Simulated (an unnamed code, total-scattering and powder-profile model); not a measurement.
# The PDF of Zn₂Fe

Space group Fm-3m (no. 225), a = 5.8067 Å.

| site | atom | x | y | z |
| --- | --- | --- | --- | --- |
| 8c | Zn | 1/4 | 3/4 | 3/4 |
| 4a | Fe | 0 | 0 | 0 |

A made-up structure: cell and coordinates come from a PBE relaxation of a made-up starting structure.

G(r) = 4πr[ρ(r) − ρ₀] is calculated in real space: each pair gives a Gaussian of variance (Ui + Uj)(1 − δ₂/r² + Qbroad²r²) and weight bi bj/⟨b⟩², damped by exp(−(Qdamp r)²/2) and cut at Qmax. Settings: X-ray weights (bi = Z), Uiso Zn 0.0044, Fe 0.0039 Å², Qmax 22 Å⁻¹, Qdamp 0.06 Å⁻¹, Qbroad 0.017 Å⁻¹, δ₂ 0 Å², r up to 12.0 Å.

Predict G(r) up to 12 Å.

| maximum (Å) | G (Å⁻²) | heaviest pairs near it |
| --- | --- | --- |
| 2.51 | 6.6 | Zn–Fe 2.514 Å, 4 per Zn on average |
| 2.90 | 4.1 | Zn–Zn 2.903 Å, 6 per Zn on average |
| 4.11 | 8.8 | Zn–Zn 4.106 Å, 12 per Zn on average; Fe–Fe 4.106 Å, 12 per Fe on average |

Weights bi bj/⟨b⟩² an atom pair: Zn–Zn 1.10, Zn–Fe 0.95, Fe–Fe 0.82.

Maxima of clear prominence from the shortest distance on, r in Å (G in Å⁻²): 2.51 (6.6), 2.90 (4.1), 4.11 (8.8), 4.82 (9.5), 5.80 (-0.3), 6.42 (9.6), 7.12 (7.9), 7.54 (4.9), 8.22 (0.1), 8.63 (12.6), 9.18 (3.2), 9.58 (4.2), 10.41 (7.4), 10.86 (7.6), 11.15 (6.3).

Partial contributions at the maxima (each with its share of the baseline):

```
r (Å)  Zn-Zn  Zn-Fe  Fe-Fe
 2.50   -0.8    7.5   -0.2
 2.90    5.0   -0.8   -0.2
 4.10    7.0   -1.3    3.0
 4.80   -1.6   11.1   -0.3
 5.80    0.9   -1.9    0.7
 6.40    4.7    5.2   -0.4
 7.10    6.7   -2.1    3.1
 7.50   -2.3    7.0   -0.4
 8.20    1.0   -2.0    1.0
 8.60    2.3   10.4   -0.5
 9.20    3.5   -2.4    2.0
 9.60    3.1    1.4   -0.5
```

The run (unnamed code, cell relaxation, PBE, spin-polarised, Zn2Fe, 3 atoms, k-mesh 9×9×9, cutoff 420 eV) took 9.2 s on 4 threads of AMD EPYC 9R14 (Zen 4), shared host.

[Logs are printed without paths, hosts, clocks, repeated set-up lines and the standing remarks that a program may print on its own settings, such as how far it seeks lower states.]

[A formula made up here can match a known compound.]
